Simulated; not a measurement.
# The 1T-PtTe2 monolayer under a gate

How does the 1T-PtTe2 monolayer take up charge from its gate?

Program: an electronic-structure code. Level of theory: plane-wave DFT, PBE-D3(BJ), built-in PAW, in the first sound run; inputs show where later runs differ. Results are calculated unless marked as measured.

### Step 1. Set-up

The cell holds 3 atoms: 2 Te and 1 Pt. Cell: a = 4.020 Å, b = 4.020 Å, c = 35.848 Å, α = 90.0°, β = 90.0°, γ = 120.0°. Vacuum lies along c.

### Step 2. Relaxation

The starting cell is a guess, so the in-plane lattice and the atoms are relaxed first, with the slab cut off from its images along the normal.

input.yaml reads:

```yaml
crystal:
  lattice:
    - [4.02, 0.0, 0.0]
    - [-2.01, 3.4814221232, 0.0]
    - [0.0, 0.0, 35.8483267746]
  atoms:
    - { symbol: Te, position: [0.6666666667, 0.3333333333, 0.4658515893] }
    - { symbol: Pt, position: [0.0, 0.0, 0.5] }
    - { symbol: Te, position: [0.3333333333, 0.6666666667, 0.5341484107] }
  periodic: [true, true, false]
kpoints:
  mp_grid: { grid: [12, 12, 1] }
hamiltonian:
  xc: pbe
  dispersion: d3bj
scf:
  occupations: { method: fermi_dirac, width: 0.05 }
  convergence: { dr2_threshold: 1.0e-09 }
relax:
  f_tol: 0.004
  max_steps: 90
  cell: {}
output:
  write_potential: true
  write_density: true
  volumetric_format: npy
```

On the command line:

```
$ dft run input.yaml --threads 4 --pin off --max-ram 6144MiB --backend cpu --events-out ev --progress --plain --runs-dir out
```

Numbers of over 12 decimals in the logs are rounded to 6 here.

What it wrote:

```text
Warning: relax.cell: scf.convergence.dr2_threshold = 1e-9 eV is looser than the 1.93597299264e-10 eV advised for a relaxation that steers and ends on the stress (1e-10 eV for each atom of the cell: 3, times the square of relax.cell.stress_2d_tol = 0.05 N/m over 12.4 Å (the atoms' height at the walk's start and 5 Å past either face), 4.017e-2 GPa, over a crystal's default 0.05). What an SCF threshold leaves in a stress goes as its square root, and in the free energy as the threshold itself, and one threshold admits the most on a small cell: [figures from the program's tests cut] Set scf.convergence.dr2_threshold to 1.93597299264e-10 eV or tighter. [rest of the remark cut]
Engine: dft, aarch64-unknown-linux-gnu
Pseudopotentials: kind: paw
Pseudopotential: Te, paw, valence charge 16, recommended cutoff 420 eV (normal), Te.paw
Pseudopotential: Pt, paw, valence charge 18, recommended cutoff 420 eV (normal), Pt.paw
Functional definition: PBE
  parameter kappa = 0.804
  parameter beta = 0.066725
  exchange = pbe_x(kappa = kappa, mu = beta*pi^2/3)
  correlation = pbe_c(beta = beta)
Crystal: 3 atoms, lattice volume = 501.709 Å³
Basis set: ecut = 420 eV, 9863 PW (Γ), exchange–correlation on 54×54×480 points (8 copies of the dense FFT grid, shifted against one another)
Bands: 30, of which v1, the nominal top of the filled ones, is band 25 counted from 1 (24 counted from 0)
Symmetry: 12 space group operations
Space group: P-3m1 (ITA 164), of the structure as read, at distance tolerance 7.9e-5 Å
k-points: 19 of 144
Non-local potential: Te, projectors of the file, l = 0: 2, l = 1: 2, l = 2: 2, l = 3: 2
Non-local potential: Pt, projectors of the file, l = 0: 3, l = 1: 2, l = 2: 2, l = 3: 1
PAW form: soft (Blöchl's): semilocal exchange-correlation on the pseudo side does not see the compensation charge
PAW one-centre angular grid: Te, 590 points (default); XC on 64 Gauss nodes
PAW one-centre angular grid: Pt, 590 points (default); XC on 64 Gauss nodes
Initial density: superposition of atomic densities (neutral atoms: chi_scale 0, normalization atom), corrected by the library's trained network
Initial wavefunctions: pseudopotential atomic-orbital guess
Functional: x = pbe(κ = 0.804, μ = 0.219515), c = pbe(β = 0.066725)
SCF iter   1: F=—  HF=-26484.738647 eV  |F-HF|=—  |Δ(HF+E_count)|=         —  Δρ=1.19e-3  dr2=8.89e-3  ethr=1.77e-3  ⟨swp⟩=16.4  Hψ=4285  notcnv=0
preconditioner: auto → Resta (q_TF=auto, 1.858 Å⁻¹)  ε∞=1.8  [insulator: Δε(μ)=0.679 eV  Ē_g=8.804 eV  σ=0.050 eV  W_gap=1.00  n_scr=50 (ndim 8)  ℏωp=7.8 eV  f_vac=0.814  D(μ)=0.01/eV (n_scr^D=0)  ε∞_Penn≈1.8  vacuum switching on, ρ_ref=5.6e-3 e/Å³]
SCF iter   2: F=—  HF=-26484.732864 eV  |F-HF|=—  |Δ(HF+E_count)|=   5.78e-3  Δρ=5.15e-4  dr2=2.09e-3  ethr=1.78e-5  ⟨swp⟩=4.2  Hψ=1766  notcnv=0  defer=2
SCF iter   3: F=—  HF=-26484.733040 eV  |F-HF|=—  |Δ(HF+E_count)|=   1.76e-4  Δρ=3.62e-4  dr2=7.10e-4  ethr=4.18e-6  ⟨swp⟩=3.1  Hψ=1081  notcnv=0  defer=2
SCF iter   4: F=—  HF=-26484.733132 eV  |F-HF|=—  |Δ(HF+E_count)|=   9.28e-5  Δρ=1.53e-4  dr2=8.14e-5  ethr=1.42e-6  ⟨swp⟩=2.9  Hψ=906  notcnv=0  defer=2
SCF iter   5: F=—  HF=-26484.733207 eV  |F-HF|=—  |Δ(HF+E_count)|=   7.46e-5  Δρ=4.86e-5  dr2=9.70e-6  ethr=1.63e-7  ⟨swp⟩=3.4  Hψ=1106  notcnv=0  defer=2
SCF iter   6: F=—  HF=-26484.733221 eV  |F-HF|=—  |Δ(HF+E_count)|=   1.41e-5  Δρ=8.79e-6  dr2=2.68e-7  ethr=1.94e-8  ⟨swp⟩=3.2  Hψ=1124  notcnv=0  defer=2
SCF iter   7: F=—  HF=-26484.733286 eV  |F-HF|=—  |Δ(HF+E_count)|=   6.49e-5  Δρ=2.08e-6  dr2=2.31e-8  ethr=5.36e-10  ⟨swp⟩=3.8  Hψ=1382  notcnv=0  defer=2
SCF iter   8: F=-26484.733286 eV  HF=-26484.733286 eV  |F-HF|=1.02e-9  |Δ(HF+E_count)|=   1.03e-8  Δρ=4.40e-7  dr2=5.99e-10  ethr=2.00e-12  ⟨swp⟩=12.1  Hψ=5097  notcnv=0
SCF 1 converged in 8 iterations: F = -26484.733286 eV  dr2 = 5.99e-10
  greatest PAW one-centre occupation: 1.000 electrons in one spin orbital (limit 2), on the Pt atom at site 1 (counted from 0), in its partial waves of l = 0
relax step   1: F+E_penalty+E_count = -26484.73328590 eV  Δ(F+E_penalty+E_count) = +0.000e0 eV  max|allowed force component| = 1.957e0 eV/Å  Δτ_max = 0.0000 Å  P = +4.099 N/m  Ω = 501.709 Å³  fix = [c, alpha, beta]  reactions: c +0.000 N/m  (8 SCF iters, accepted)
Crystal: 3 atoms, lattice volume = 505.324 Å³
Basis set: ecut = 420 eV, 9947 PW (Γ), exchange–correlation on 54×54×480 points (8 copies of the dense FFT grid, shifted against one another)
Initial density: handed on by an earlier stage of this run
Initial wavefunctions: those handed on with the density
iter 1 solved again at ethr=1.29e-4 eV; its pass at ethr=3.10e-3 eV (dr2=6.46e-2 eV) is discarded
SCF iter   1: F=—  HF=-26485.014645 eV  |F-HF|=—  |Δ(HF+E_count)|=         —  Δρ=4.27e-3  dr2=6.68e-2  ethr=1.29e-4  ⟨swp⟩=2.3  Hψ=4298  notcnv=0
preconditioner: auto → Resta (q_TF=auto, 1.855 Å⁻¹)  ε∞=1.9  [insulator: Δε(μ)=0.721 eV  Ē_g=8.158 eV  σ=0.050 eV  W_gap=1.00  n_scr=50 (ndim 8)  ℏωp=7.7 eV  f_vac=0.803  D(μ)=0.00/eV (n_scr^D=0)  ε∞_Penn≈1.9  vacuum switching on, ρ_ref=4.8e-3 e/Å³]
SCF iter   2: F=—  HF=-26485.006104 eV  |F-HF|=—  |Δ(HF+E_count)|=   8.54e-3  Δρ=2.47e-3  dr2=2.19e-2  ethr=1.29e-4  ⟨swp⟩=4.5  Hψ=1354  notcnv=0
SCF iter   3: F=—  HF=-26485.007323 eV  |F-HF|=—  |Δ(HF+E_count)|=   1.22e-3  Δρ=1.55e-3  dr2=1.79e-2  ethr=4.39e-5  ⟨swp⟩=2.6  Hψ=854  notcnv=0
SCF iter   4: F=—  HF=-26485.005128 eV  |F-HF|=—  |Δ(HF+E_count)|=   2.20e-3  Δρ=4.31e-4  dr2=7.55e-4  ethr=3.59e-5  ⟨swp⟩=2.9  Hψ=988  notcnv=0
SCF iter   5: F=—  HF=-26485.005134 eV  |F-HF|=—  |Δ(HF+E_count)|=   6.46e-6  Δρ=9.11e-5  dr2=3.15e-5  ethr=1.51e-6  ⟨swp⟩=3.0  Hψ=954  notcnv=0
SCF iter   6: F=—  HF=-26485.005182 eV  |F-HF|=—  |Δ(HF+E_count)|=   4.79e-5  Δρ=2.16e-5  dr2=2.85e-6  ethr=6.29e-8  ⟨swp⟩=3.3  Hψ=1120  notcnv=0
SCF iter   7: F=—  HF=-26485.005237 eV  |F-HF|=—  |Δ(HF+E_count)|=   5.49e-5  Δρ=4.57e-6  dr2=1.19e-7  ethr=5.71e-9  ⟨swp⟩=3.1  Hψ=989  notcnv=0
SCF iter   8: F=—  HF=-26485.005237 eV  |F-HF|=—  |Δ(HF+E_count)|=   5.43e-8  Δρ=1.01e-6  dr2=7.37e-9  ethr=2.39e-10  ⟨swp⟩=3.5  Hψ=1243  notcnv=0
SCF iter   9: F=-26485.005237 eV  HF=-26485.005237 eV  |F-HF|=1.07e-9  |Δ(HF+E_count)|=   4.63e-9  Δρ=1.10e-7  dr2=6.05e-11  ethr=2.00e-12  ⟨swp⟩=12.2  Hψ=4316  notcnv=0
SCF 2 converged in 9 iterations: F = -26485.005237 eV  dr2 = 6.05e-11
relax step   2: F+E_penalty+E_count = -26485.00523708 eV  Δ(F+E_penalty+E_count) = -2.720e-1 eV  max|allowed force component| = 4.614e-1 eV/Å  Δτ_max = 0.1979 Å  P = -2.300 N/m  Ω = 505.324 Å³  energy of the carried Pulay correction = -1.446e-4 eV  fix = [c, alpha, beta]  reactions: c -0.000 N/m  (9 SCF iters, accepted)
Crystal: 3 atoms, lattice volume = 502.929 Å³
Basis set: ecut = 420 eV, 9899 PW (Γ), exchange–correlation on 54×54×480 points (8 copies of the dense FFT grid, shifted against one another)
iter 1 solved again at ethr=9.87e-6 eV; its pass at ethr=3.10e-3 eV (dr2=4.93e-3 eV) is discarded
SCF iter   1: F=—  HF=-26485.031243 eV  |F-HF|=—  |Δ(HF+E_count)|=         —  Δρ=1.06e-3  dr2=4.28e-3  ethr=9.87e-6  ⟨swp⟩=3.8  Hψ=3799  notcnv=0
preconditioner: auto → Resta (q_TF=auto, 1.857 Å⁻¹)  ε∞=1.9  [insulator: Δε(μ)=0.840 eV  Ē_g=8.274 eV  σ=0.050 eV  W_gap=1.00  n_scr=50 (ndim 8)  ℏωp=7.8 eV  f_vac=0.807  D(μ)=0.00/eV (n_scr^D=0)  ε∞_Penn≈1.9  vacuum switching on, ρ_ref=5.0e-3 e/Å³]
SCF iter   2: F=—  HF=-26485.030685 eV  |F-HF|=—  |Δ(HF+E_count)|=   5.58e-4  Δρ=6.32e-4  dr2=1.59e-3  ethr=8.56e-6  ⟨swp⟩=3.6  Hψ=1117  notcnv=0
SCF iter   3: F=—  HF=-26485.030730 eV  |F-HF|=—  |Δ(HF+E_count)|=   4.56e-5  Δρ=4.20e-4  dr2=1.35e-3  ethr=3.18e-6  ⟨swp⟩=2.9  Hψ=939  notcnv=0
SCF iter   4: F=—  HF=-26485.030544 eV  |F-HF|=—  |Δ(HF+E_count)|=   1.87e-4  Δρ=9.28e-5  dr2=3.62e-5  ethr=2.70e-6  ⟨swp⟩=2.7  Hψ=853  notcnv=0
SCF iter   5: F=—  HF=-26485.030533 eV  |F-HF|=—  |Δ(HF+E_count)|=   1.02e-5  Δρ=2.50e-5  dr2=2.88e-6  ethr=7.24e-8  ⟨swp⟩=3.4  Hψ=1008  notcnv=0
SCF iter   6: F=—  HF=-26485.030595 eV  |F-HF|=—  |Δ(HF+E_count)|=   6.13e-5  Δρ=6.15e-6  dr2=2.83e-7  ethr=5.75e-9  ⟨swp⟩=3.5  Hψ=1215  notcnv=0
SCF iter   7: F=—  HF=-26485.030595 eV  |F-HF|=—  |Δ(HF+E_count)|=   6.51e-8  Δρ=1.06e-6  dr2=4.99e-9  ethr=5.66e-10  ⟨swp⟩=2.9  Hψ=948  notcnv=0
SCF iter   8: F=-26485.030595 eV  HF=-26485.030595 eV  |F-HF|=8.44e-10  |Δ(HF+E_count)|=   1.14e-8  Δρ=3.19e-7  dr2=8.02e-10  ethr=2.00e-12  ⟨swp⟩=12.7  Hψ=4517  notcnv=0
SCF 3 converged in 8 iterations: F = -26485.030595 eV  dr2 = 8.02e-10
relax step   3: F+E_penalty+E_count = -26485.03059488 eV  Δ(F+E_penalty+E_count) = -2.536e-2 eV  max|allowed force component| = 9.457e-2 eV/Å  Δτ_max = 0.0494 Å  P = -0.834 N/m  Ω = 502.929 Å³  energy of the carried Pulay correction = -4.893e-5 eV  fix = [c, alpha, beta]  reactions: c -0.000 N/m  (8 SCF iters, accepted)
[...]
relax step   4: F+E_penalty+E_count = -26485.04150011 eV  Δ(F+E_penalty+E_count) = -1.091e-2 eV  max|allowed force component| = 1.865e-2 eV/Å  Δτ_max = 0.0226 Å  P = -0.400 N/m  Ω = 495.456 Å³  energy of the carried Pulay correction = +2.525e-4 eV  fix = [c, alpha, beta]  reactions: c -0.000 N/m  (8 SCF iters, accepted)
[...]
relax step   5: F+E_penalty+E_count = -26485.04377892 eV  Δ(F+E_penalty+E_count) = -2.279e-3 eV  max|allowed force component| = 3.001e-3 eV/Å  Δτ_max = 0.0128 Å  P = +0.017 N/m  Ω = 490.131 Å³  energy of the carried Pulay correction = +4.701e-4 eV  fix = [c, alpha, beta]  reactions: c +0.000 N/m  (8 SCF iters, accepted)
Initial wavefunctions: pseudopotential atomic-orbital guess (no wavefunctions were taken with the density)
iter 1 solved again at ethr=1.77e-6 eV; its pass at ethr=3.10e-3 eV (dr2=8.83e-4 eV) is discarded
SCF iter   1: F=—  HF=-26485.043247 eV  |F-HF|=—  |Δ(HF+E_count)|=         —  Δρ=1.66e-5  dr2=2.27e-7  ethr=1.77e-6  ⟨swp⟩=6.2  Hψ=6268  notcnv=0
eigensolver tolerance schedule: the retry pair's looser diagonalisation over-reported the residual by 3891.77 of it (diagonalisation noise at an unbounded share of the residual, at the tolerance the schedule requests for it); recorded, not acted on — ethr = c·dr2/N_el stays at c = 1.0e-1
preconditioner: auto → Resta (q_TF=auto, 1.865 Å⁻¹)  ε∞=1.9  [insulator: Δε(μ)=0.664 eV  Ē_g=8.319 eV  σ=0.050 eV  W_gap=1.00  n_scr=50 (ndim 8)  ℏωp=7.9 eV  f_vac=0.804  D(μ)=0.00/eV (n_scr^D=0)  ε∞_Penn≈1.9  vacuum switching on, ρ_ref=5.0e-3 e/Å³]
SCF iter   2: F=—  HF=-26485.043322 eV  |F-HF|=—  |Δ(HF+E_count)|=   7.48e-5  Δρ=8.51e-6  dr2=1.36e-7  ethr=4.54e-10  ⟨swp⟩=4.8  Hψ=1815  notcnv=0
SCF iter   3: F=—  HF=-26485.043322 eV  |F-HF|=—  |Δ(HF+E_count)|=   5.73e-8  Δρ=5.45e-6  dr2=1.91e-7  ethr=2.72e-10  ⟨swp⟩=2.7  Hψ=1127  notcnv=0
SCF iter   4: F=—  HF=-26485.043322 eV  |F-HF|=—  |Δ(HF+E_count)|=   1.90e-8  Δρ=1.16e-6  dr2=2.33e-9  ethr=2.72e-10  ⟨swp⟩=2.6  Hψ=838  notcnv=0
SCF iter   5: F=-26485.043322 eV  HF=-26485.043322 eV  |F-HF|=1.82e-10  |Δ(HF+E_count)|=   1.01e-9  Δρ=1.99e-7  dr2=2.07e-10  ethr=2.00e-12  ⟨swp⟩=19.2  Hψ=5044  notcnv=0
SCF 6 converged in 5 iterations: F = -26485.043322 eV  dr2 = 2.07e-10
relax step   6: F+E_penalty+E_count = -26485.04332197 eV  Δ(F+E_penalty+E_count) = +4.570e-4 eV  max|allowed force component| = 3.049e-3 eV/Å  Δτ_max = 0.0000 Å  P = +0.017 N/m  Ω = 490.131 Å³  fix = [c, alpha, beta]  reactions: c +0.000 N/m  stress off target by 1.70e-2 N/m on what of the cell is left free  SCF on the basis re-selected at this cell (its energy is not comparable with the rows above)  (5 SCF iters)
basis re-selected at this cell: Δ(F+E_penalty+E_count) = +4.570e-4 eV, ΔP = -0.000 N/m vs the last step (what re-selecting the basis moved, of the pressure what is left beyond the Pulay correction that the steps carried, after the strain that the cell walked since its last selection, with what the two solves' SCF thresholds leave and, on support functions, any second-order correction that the steps lacked; it is no m [...]
SCF converged after 5 iterations
Free energy (F): -26485.043322 eV
Harris-Foulkes:  -26485.043322 eV  (|F-HF|=1.82e-10)
Internal energy: -26485.043235 eV  (E = F + TS)
E sigma→0 (E₀):  -26485.043279 eV
Entropy (-TS):   -0.000087 eV (-0.029 meV/atom)
Fermi energy:    -4.355871 eV
--- Per-component energies (eV) ---
  E_band       = -1594.111316
  E_kinetic    = 999.512065
  E_local      = -129292.610878  (includes V_loc(G=0)·N_el)
  E_nonlocal   = -421.731903
  E_hartree    = 64340.860923
  E_xc         = -510.630412
  E_vxc        = -511.419077  (∫ρ·V_xc dr)
  E_paw        = -18779.246841  (= ΣΔE_a)
  E_vpaw       = -1049.585148  (= ΣTr[D̂ρ^β])
  E_aug_tail   = -0.000156  (compensation charges beyond the density's cutoff)
  E_ewald      = 57179.840563
  E_disp       = -1.036596  (pairwise vdW)
  E_smearing   = -0.000087  (= −TS)
  E_closure    = 0.000000  (closes the sum)
  Σ components = -26485.043322   (vs F -26485.043322, Δ=0.00e0)
--- Forces (eV/Å), atoms counted from 1 ---
  atom   1  Te     0.00000000    -0.00000000    -0.00304873
  atom   2  Pt     0.00000000    -0.00000000     0.00000000
  atom   3  Te     0.00000000     0.00000000     0.00304873
  max |Σ_I F_I| component: 1.16e-18 eV/Å
--- 2D stress c σ (N/m, compression-positive) ---
        0.016961      -0.000000       0.000000
       -0.000000       0.016961       0.000000
        0.000000       0.000000       0.000000
  P = ½ c Tr σ = 0.0170 N/m
--- Band table (eV; the first three rows and the last of 19) ---
  k-point 0: bands = [... 21 lower, -6.7120, -5.4643, -4.6677, -4.6677, -2.3189, -2.3189, -0.9225, -0.6310, ... 1 higher]
  k-point 1: bands = [... 21 lower, -6.8418, -5.3464, -4.9376, -4.7300, -2.8685, -2.4392, -0.7213, -0.4291, ... 1 higher]
  k-point 2: bands = [... 21 lower, -7.1883, -5.4577, -5.0863, -4.9629, -3.7202, -2.6338, -0.3220, -0.1455, ... 1 higher]
  k-point 18: bands = [... 21 lower, -7.8485, -7.3054, -6.3943, -6.3943, -3.6767, -3.6767, -0.3636, 1.8187, ... 1 higher]
  the weakly bound empty levels are not read free of the cell's end (no_gap_told)
--- Relaxed structure (5 steps of the walk, 5 accepted, 1 SCFs on fresh bases) ---
  F+E_penalty+E_count = -26485.04332197 eV   max|allowed force component| = 3.049e-3 eV/Å   (the final SCF, on the basis selected at the relaxed cell)
  cell:  # Å, volume = 490.1308 Å³
    - [3.973345, 0, 0]
    - [-1.986672, 3.441018, 0]
    - [0, 0, 35.8483267746]
  atoms:
    - { symbol: Te, position: [0.666667, 0.333333, 0.460722] }
    - { symbol: Pt, position: [0, 0, 0.5] }
    - { symbol: Te, position: [0.333333, 0.666667, 0.539278] }
```

Wall time 20 s (4 threads of Arm Neoverse V2, shared host); peak memory 0.98 GiB; 78 s of CPU time.

The steps of the relaxation:

| step | energy less that of the first step (eV) | largest force component (eV/Å) | volume (Å³) |
| --- | --- | --- | --- |
| 1 | 0.0000 | 1.9573 | 501.71 |
| 2 | -0.2720 | 0.4614 | 505.32 |
| 3 | -0.2973 | 0.0946 | 502.93 |
| 4 | -0.3082 | 0.0187 | 495.46 |
| 5 | -0.3105 | 0.0030 | 490.13 |
| 6* | -0.3100 | 0.0030 | 490.13 |

Relaxation steps marked * repeat the geometry before them on a plane-wave basis chosen anew for their cell, so energy and pressure can jump there.

The run keeps the 12 symmetry operations that it works with, so distortions that break them were not tested.

| cell as run | before | after | change |
| --- | --- | --- | --- |
| a (Å) | 4.020 | 3.973 | -1.2 % |
| b (Å) | 4.020 | 3.973 | -1.2 % |

The atoms that moved most (Å, along periodic axes as changes of fractional coordinates times the final cell, across vacuum about the mean position):

| atom | dx | dy | dz | length |
| --- | --- | --- | --- | --- |
| Te1 | 0.000 | 0.000 | -0.184 | 0.184 |
| Te3 | 0.000 | 0.000 | 0.184 | 0.184 |

The relaxed structure:

```xyz
3
Lattice="3.9733 0.0000 0.0000 -1.9867 3.4410 0.0000 0.0000 0.0000 35.8483" Properties=species:S:1:pos:R:3
Te    1.9867    1.1470   16.5161
Pt    0.0000    0.0000   17.9242
Te    0.0000    2.2940   19.3322
```

The lattice constant a goes from 4.020 to 3.973 Å.

(Continued in part 2 of 3.)

[Logs are printed without paths, hosts, clocks, repeated set-up lines and the standing remarks that a program may print on its own settings, such as how far it seeks lower states.]

[Hosts, paths, dates, database ids (printed as entryN), source tags and the programs' standing remarks are cut or masked in the printed files.]

[Maps of the electrostatic potential energy from the program leave out the sawtooth potential of an applied field or a dipole correction, so their vacuum need not be flat; planar profiles and work functions include it.]
